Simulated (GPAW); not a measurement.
**Dielectric function and optical constants of CdS (Greenockite)**

Wanted: where CdS (Greenockite) starts to absorb, how strongly, and its refractive index. The cell comes from an older database entry, whose edges can differ from later determinations, mostly by under a per cent.

Main program and level: GPAW 26.7.0; DFT, PBE, plane-wave PAW (GPAW data sets), scalar-relativistic, RPA, optical limit.

The database entry behind the starting cell differs from later determinations by our own check (about 0.35 % long), so it need not match the best structure at ambient conditions.

## Step 1: Starting point

The structure is hexagonal, space group P6_3mc (No. 186). Conventional cell: a = 4.150 Å, b = 4.150 Å, c = 6.737 Å, α = 90.00°, β = 90.00°, γ = 120.00°. Nearest to Cd lie 4 S at 2.53 to 2.54 Å. S has 4 Cd at 2.53 to 2.54 Å nearest. Farther neighbours and most contacts between anions are not listed.

As a file:

```cif
data_structure
_symmetry_space_group_name_H-M 'P 1'
_symmetry_Int_Tables_number 1
_cell_length_a 4.1500
_cell_length_b 4.1500
_cell_length_c 6.7370
_cell_angle_alpha 90.000
_cell_angle_beta 90.000
_cell_angle_gamma 120.000
_cell_volume 100.48
loop_
_atom_site_label
_atom_site_type_symbol
_atom_site_fract_x
_atom_site_fract_y
_atom_site_fract_z
_atom_site_occupancy
Cd1 Cd 0.66667 0.33333 0.50000 1
Cd2 Cd 0.33333 0.66667 0.00000 1
S3 S 0.66667 0.33333 0.87500 1
S4 S 0.33333 0.66667 0.37500 1
```

## Step 2: Ground state

The self-consistent density comes first; it also tells whether there is a gap, which decides the occupations and the need for a Drude term.

This step: DFT, PBE, plane-wave PAW (GPAW data sets), scalar-relativistic, ground state (GPAW 26.7.0).

Contents of gs.py:

```python
from ase import Atoms
from ase.dft.bandgap import bandgap
from gpaw import GPAW, PW, FermiDirac

atoms = Atoms(['Cd', 'Cd', 'S', 'S'],
              cell=[[4.150000000000, 0.000000000000, 0.000000000000],
                    [-2.075000000000, 3.594005425700, 0.000000000000],
                    [0.000000000000, 0.000000000000, 6.737000000000]],
              scaled_positions=[[0.666666666700, 0.333333333300, 0.500000000000],
                                [0.333333333300, 0.666666666700, 0.000000000000],
                                [0.666666666700, 0.333333333300, 0.875000000000],
                                [0.333333333300, 0.666666666700, 0.375000000000]],
              pbc=[True, True, True])
atoms.calc = GPAW(mode=PW(500), xc='PBE', kpts={'size': (6, 6, 4), 'gamma': True},
                  occupations=FermiDirac(0.05), maxiter=150, txt='gs.txt')
print('energy (eV)', atoms.get_potential_energy())
print('Fermi level (eV)', atoms.calc.get_fermi_level())
print('valence electrons', atoms.calc.get_number_of_electrons())
print('gap (eV)', bandgap(atoms.calc, output=None)[0])
print('direct gap (eV)', bandgap(atoms.calc, direct=True, output=None)[0])
atoms.calc.write('gs.gpw')
```

On the command line:

```
$ OMP_NUM_THREADS=1 python gs.py
```

Numbers of over 12 decimals in the logs are rounded to 6 here.

Log:

```text
__  _  _
 | _ |_)|_||  |
 |__||  | ||/\| - 26.7.0

Versions:
  Python: 3.12.14
  ASE:    3.29.0
  Numpy:  2.5.5
  Scipy:  1.18.1
  Libxc:  7.0.0

Input parameters:
  mode=PW(ecut=500.0),
  kpts=MonkhorstPack(size=(6, 6, 4), gamma=True),
  maxiter=150,
  occupations=Occupations(name='fermi-dirac', width=0.05, fixmagmom=False),
  xc=XC(name='PBE')

Diagonalizing LCAO Hamiltonian
Converting LCAO to pw mode

            S

            Cd
        S

        Cd

Atoms  # Å, Bohr magnetons
|   | symbol |         x |        y |        z |    initial magnetic moments |
| 0 |     Cd |  2.075000 | 1.198002 | 3.368500 | ( 0.0000,  0.0000,  0.0000) |
| 1 |     Cd | -0.000000 | 2.396004 | 0.000000 | ( 0.0000,  0.0000,  0.0000) |
| 2 |      S |  2.075000 | 1.198002 | 5.894875 | ( 0.0000,  0.0000,  0.0000) |
| 3 |      S | -0.000000 | 2.396004 | 2.526375 | ( 0.0000,  0.0000,  0.0000) |

Unit cell  # Å
| periodic |         x |        y |        z |  lengths |     angles |
|      yes |  4.150000 | 0.000000 | 0.000000 | 4.150000 |  90.000000 |
|      yes | -2.075000 | 3.594005 | 0.000000 | 4.150000 |  90.000000 |
|      yes |  0.000000 | 0.000000 | 6.737000 | 6.737000 | 120.000000 |

Number of symmetries: 6
Symmetry operations  # r_c * U_cc + t_c -> r_c
|   | kind |            matrix            |
| 0 |  σ   |  1, 1, 0,  0,-1, 0,  0, 0, 1 |
| 1 |  E   |  1, 0, 0,  0, 1, 0,  0, 0, 1 |
| 2 |  C3  |  0, 1, 0, -1,-1, 0,  0, 0, 1 |
| 3 |  σ   |  0,-1, 0, -1, 0, 0,  0, 0, 1 |
| 4 |  σ   | -1, 0, 0,  1, 1, 0,  0, 0, 1 |
| 5 |  C3  | -1,-1, 0,  1, 0, 0,  0, 0, 1 |

BZ-sampling:
  Number of BZ points: 144
  Number of IBZ points: 24

  Monkhorst-Pack size: [6, 6, 4]
  Monkhorst-Pack shift: [0.083333, 0.083333, 0.125]

K-points  # in reciprocal-cell coordinates
|     |                                coordinates |     weight |
|   0 | (  0.00000000,   0.00000000,   0.00000000) | 0.00694444 |
|   1 | (  0.00000000,   0.00000000,   0.25000000) | 0.01388889 |
|   2 | (  0.00000000,   0.00000000,   0.50000000) | 0.00694444 |
|   3 | (  0.16666667,   0.00000000,  -0.25000000) | 0.04166667 |
|   4 | (  0.16666667,   0.00000000,   0.00000000) | 0.04166667 |
|   5 | (  0.16666667,   0.00000000,   0.25000000) | 0.04166667 |
|   6 | (  0.16666667,   0.00000000,   0.50000000) | 0.04166667 |
|   7 | (  0.33333333,  -0.16666667,   0.00000000) | 0.04166667 |
|   8 | (  0.33333333,  -0.16666667,   0.25000000) | 0.08333333 |
|   9 | (  0.33333333,  -0.16666667,   0.50000000) | 0.04166667 |
| ... |                                            |            |
|  23 | (  0.50000000,   0.50000000,   0.50000000) | 0.02083333 |

Plane wave coefficients: 2566
Cutoff: 500.0 eV

Spin-components: 1 (collinear spins)
Bands:           26
Projectors:      22
Spin-degeneracy: 2
Datatype:        complex128

Parallelization:
  kpt:    1
  domain: 1
  band:   1

Density:
  Valence electrons: 36.0
  Components: 1
  Grid points: [24 24 35]
  Charge: 0.0  # |e|

Potential:
  Grid points: [24 24 35]

species:
  Cd:
    name:    Cadmium
    id:
    Z:       48.0
    valence: 12
    core:    36
    charge:  0.0  # [|e|]
    compensation charges:
      type: gauss
      rc: 0.38  # [Å]
      lmax: 2
    cutoffs:
      filter: 2.12  # [Å]
      core: 2.62  # [Å]
    projectors
    | kind |    occ | energy [eV] | rcut [Å] |
    |   5s |  2.000 |      -5.655 |    1.191 |
    |   5p |  0.000 |      -1.186 |    1.228 |
    |   4d | 10.000 |     -11.739 |    1.164 |
    |    s |        |      21.556 |    1.191 |
    |    p |        |      26.026 |    1.228 |
    |    d |        |      15.473 |    1.164 |

    Using partial waves for Cd as LCAO basis

  S:
    name:    Sulfur
    id:
    Z:       16.0
    valence: 6
    core:    10
    charge:  0.0  # [|e|]
    compensation charges:
      type: gauss
      rc: 0.24  # [Å]
      lmax: 2
    cutoffs:
      filter: 1.77  # [Å]
      core: 1.66  # [Å]
    projectors
    | kind |    occ | energy [eV] | rcut [Å] |
    |   3s |  2.000 |     -17.254 |    0.974 |
    |   3p |  4.000 |      -7.008 |    0.979 |
    |    s |        |       9.957 |    0.974 |
    |    p |        |      20.203 |    0.979 |
    |    d |        |       0.000 |    0.900 |

    Using partial waves for S as LCAO basis

Reference energy: -326061.476468  # eV

eigensolver:
  PPCG
  Converge bands: occupied
  niter=2

density mixing:
  MSR1-Mixer
  Pratt-step length: 0.05
  Maximum mixing coefficient: 0.75
  Old densities: 10
  SVD Regularization: 0.005
  Good broyden scale: 1.0
  Trust region scale: 1.0
  Backstep threshold: 4.0
  History deletion threshold: 6.0
  Fourier metric: weight=20.0, sigma=0.015

occupation numbers:
  Fermi-Dirac:
    width: 0.0500  # eV

poisson solver:
  ecut: 4000.0  # eV

xc functional:
  name: PBE with 2 nearest neighbor stencil

convergence criteria:
- Maximum [total energy] change in last 3 cyles: 0.0005 eV / valence electron
- Maximum integral of absolute [dens]ity change: 0.0001 electrons / valence electron
- Maximum integral of absolute [eigenst]ate change: 4e-08 eV^2 / valence electron
maximum number of iterations: 150

SCF iterations
|iter     |      energy | eigst |  dens |
|iter:   1||  -13.672568 | -0.44 |       |
|iter:   2||  -13.450080 | -2.02 | -1.12 |
|iter:   3||  -12.663438 | -1.21 | -1.16 |
|iter:   4||  -12.655834 | -2.96 | -1.70 |
|iter:   5||  -12.654746c| -3.46 | -2.14 |
|iter:   6||  -12.654894c| -4.75 | -2.73 |
|iter:   7||  -12.654909c| -6.13 | -3.45 |
|iter:   8||  -12.654909c| -7.39 | -4.27c|
|iter:   9||  -12.654909c| -7.95c| -5.08c|

Converged in 9 steps
SCF loop duration: 20.316 s (2.257 s/step)
Energy contributions relative to reference atoms: (reference = -326061.476468)

Energy contributions:
  Kinetic:          37.058153
  Coulomb:         -33.525524
  Zero:              0.247856
  External:          0.000000
  Xc:              -16.435394
  Entropy:          -0.000000
  Spinorbit:         0.000000
  ----------------------------
  Free energy:     -12.654909
  Extrapolated:    -12.654909

dipole moment: (-0.000014, -0.000014, -18.973195)  # |e|*Ang

Fermi level: 4.081
Eigenvalues  # (at kpt = [0.000, 0.000, 0.000])
| band index |      eig [eV] | occ [0-2] |
|          0 |        -8.848 |     2.000 |
|        ... |               |           |
|         10 |        -3.654 |     2.000 |
|         11 |        -3.319 |     2.000 |
|         12 |        -0.882 |     2.000 |
|         13 |         2.699 |     2.000 |
|         14 |         2.699 |     2.000 |
|         15 |         3.420 |     2.000 |
|         16 |         3.464 |     2.000 |
|         17 |         3.464 |     2.000 |
|         18 |         4.642 |     0.000 |
|         19 |         6.238 |     0.000 |
|         20 |         9.889 |     0.000 |
|         21 |         9.889 |     0.000 |
|         22 |        10.216 |     0.000 |
|         23 |        10.994 |     0.000 |
|         24 |        10.994 |     0.000 |
|         25 |        11.130 |     0.000 |

Gap: 1.178 eV
Transition (v -> c):
  (s=0, k=0, n=17, [0.00, 0.00, 0.00]) -> (s=0, k=0, n=18, [0.00, 0.00, 0.00])
No difference between direct/indirect transitions

--- standard output ---
energy (eV) -12.654909
Fermi level (eV) 4.080543
valence electrons 36.0
gap (eV) 1.178088
direct gap (eV) 1.178088
```

The job ended after 23 s (1 thread of Intel Xeon Platinum 8488C (Sapphire Rapids), shared host; peak memory 0.19 GiB).

Numbers from this step:

* energy: -12.65 eV
* Fermi energy: 4.081 eV
* gap on the k-mesh: 1.178 eV
* direct gap on the mesh: 1.178 eV
* electrons: 36

There is a gap, 1.18 eV on this mesh (points off the mesh can give less), so no carriers' term is needed.

## Step 3: Bands for the response

At the fixed density, many empty bands are solved on the mesh of the response, since the spectrum sums over them.

This step: DFT, PBE, plane-wave PAW (GPAW data sets), scalar-relativistic, bands at fixed density (GPAW 26.7.0).

Contents of nscf.py:

```python
from ase.dft.bandgap import bandgap
from gpaw import GPAW, FermiDirac

calc = GPAW('gs.gpw').fixed_density(kpts={'size': (9, 9, 5), 'gamma': True}, nbands=70, convergence={'bands': 64},
                                    occupations=FermiDirac(0.001), txt='nscf.txt')
print('gap (eV)', bandgap(calc, output=None)[0])
print('direct gap (eV)', bandgap(calc, direct=True, output=None)[0])
print('top band over the Fermi level (eV)', min(calc.get_eigenvalues(kpt=k)[63] for k in range(len(calc.get_ibz_k_points()))) - calc.get_fermi_level())
calc.write('full.gpw', mode='all')
```

On the command line:

```
$ OMP_NUM_THREADS=1 python nscf.py
```

Log:

```text
Diagonalizing LCAO Hamiltonian
Converting LCAO to pw mode
convergence criteria:
- Maximum integral of absolute [eigenst]ate change: 4e-08 eV^2 / valence electron
maximum number of iterations: 150

SCF iterations
|iter     |      energy | eigst |  dens |
|iter:   1||             | +3.55 |       |
|iter:   2||             | +2.30 |       |
|iter:   3||             | +1.19 |       |
|iter:   4||             | +0.17 |       |
|iter:   5||             | -0.59 |       |
|iter:   6||             | -1.16 |       |
|iter:   7||             | -1.69 |       |
|iter:   8||             | -2.22 |       |
|iter:   9||             | -2.79 |       |
|iter:  10||             | -3.36 |       |
|iter:  11||             | -3.93 |       |
|iter:  12||             | -4.51 |       |
|iter:  13||             | -5.09 |       |
|iter:  14||             | -5.71 |       |
|iter:  15||             | -6.31 |       |
|iter:  16||             | -6.88 |       |
|iter:  17||             | -7.28 |       |
|iter:  18||             | -7.55c|       |
SCF steps: 18
  __  _  _
 | _ |_)|_||  |
 |__||  | ||/\| - 26.7.0

Versions:
  Python: 3.12.14
  ASE:    3.29.0
  Numpy:  2.5.5
  Scipy:  1.18.1
  Libxc:  7.0.0

Input parameters:
  mode=PW(ecut=500.0),
  convergence={'bands': 64},
  gpts=array([24, 24, 35]),
  kpts=MonkhorstPack(size=(9, 9, 5), gamma=True),
  maxiter=150,
  nbands=70,
  occupations=Occupations(name='fermi-dirac', width=0.001, fixmagmom=False),
  parallel={},
  xc=XC(name='PBE')

--- standard output ---
gap (eV) 1.178088
direct gap (eV) 1.178088
top band over the Fermi level (eV) 27.825148
```

Elapsed: 3.7 min, on 1 thread; peak memory 0.33 GiB.

## Step 4: Dielectric function, RPA

Transitions between filled and empty bands, summed over the zone, give the optical response, so mesh, band count and broadening shape it.

The induced potential is part of this response.

This step: DFT, PBE, plane-wave PAW (GPAW data sets), scalar-relativistic, RPA, optical limit (GPAW 26.7.0).

Contents of df.py:

```python
from gpaw.response.df import DielectricFunction

df = DielectricFunction('full.gpw', frequencies={'type': 'nonlinear', 'domega0': 0.03, 'omega2': 8},
                        ecut=50,
                        eta=0.15,
                        nbands=64,
                        txt='df.txt')
for direction in ['x', 'z']:
    df.get_dielectric_function(xc='RPA', direction=direction, filename=f'df_{direction}.csv')
```

On the command line:

```
$ OMP_NUM_THREADS=1 python df.py
```

Log:

```text
Using integrator: PointIntegrator
NonLinearFrequencyDescriptor(from 0.000 to 44.193 eV, 449 points)
Nonperiodic BCs:  [False False False]
Using integrator: PointIntegrator
NonLinearFrequencyDescriptor(from 0.000 to 44.193 eV, 449 points)
Nonperiodic BCs:  [False False False]

Calculating chi0 body with:
    Ground state adapter containing:
    Number of spins: 1
    Number of kpoints: 405
    Number of irreducible kpoints: 50
    Number of completely occupied states: 18
    Number of partially occupied states: 18

    Linear response parametrization:
    q_c: [0.0, 0.0, 0.0]
    Number of frequency points: 449
    Planewave cutoff: 50.0
    Number of bands: 64
    Number of planewaves: 97
    Broadening (eta): 0.15

Integrating chi0 body.

Symmetries of q_c:
    Direct symmetries (Uq -> q): 6
    Indirect symmetries (TUq -> q): 6
In total 12 allowed symmetries.

50 groups of equivalent kpoints. 87.654321% reduction.

Integral kind: spectral function

Calculating chi0 optical extensions with:
    Ground state adapter containing:
    Number of spins: 1
    Number of kpoints: 405
    Number of irreducible kpoints: 50
    Number of completely occupied states: 18
    Number of partially occupied states: 18

    Linear response parametrization:
    Number of frequency points: 449
    Planewave cutoff: 50.0
    Number of bands: 64
    Number of planewaves: 97
    Broadening (eta): 0.15
Integrating chi0 head and wings.

Symmetries of q_c:
    Direct symmetries (Uq -> q): 6
    Indirect symmetries (TUq -> q): 6
In total 12 allowed symmetries.

50 groups of equivalent kpoints. 87.654321% reduction.

Integral kind: spectral function wings
```

It took 32 s on 1 thread; peak memory 0.45 GiB.

Numbers from this step:

| Quantity | Value |
| --- | --- |
| electronic dielectric constant ε∞, mean over x, y and z (by symmetry where fewer were run) | 5.801 |

(Part 1 of 2 ends here.)

[Machine, clock and banner lines and Python warnings are left out of the logs.]

[Logs are printed without paths, hosts, clocks, repeated set-up lines and the standing remarks that a program may print on its own settings, such as how far it seeks lower states.]

[Hosts, paths, dates, database ids (printed as entryN), source tags and the programs' standing remarks are cut or masked in the printed files.]
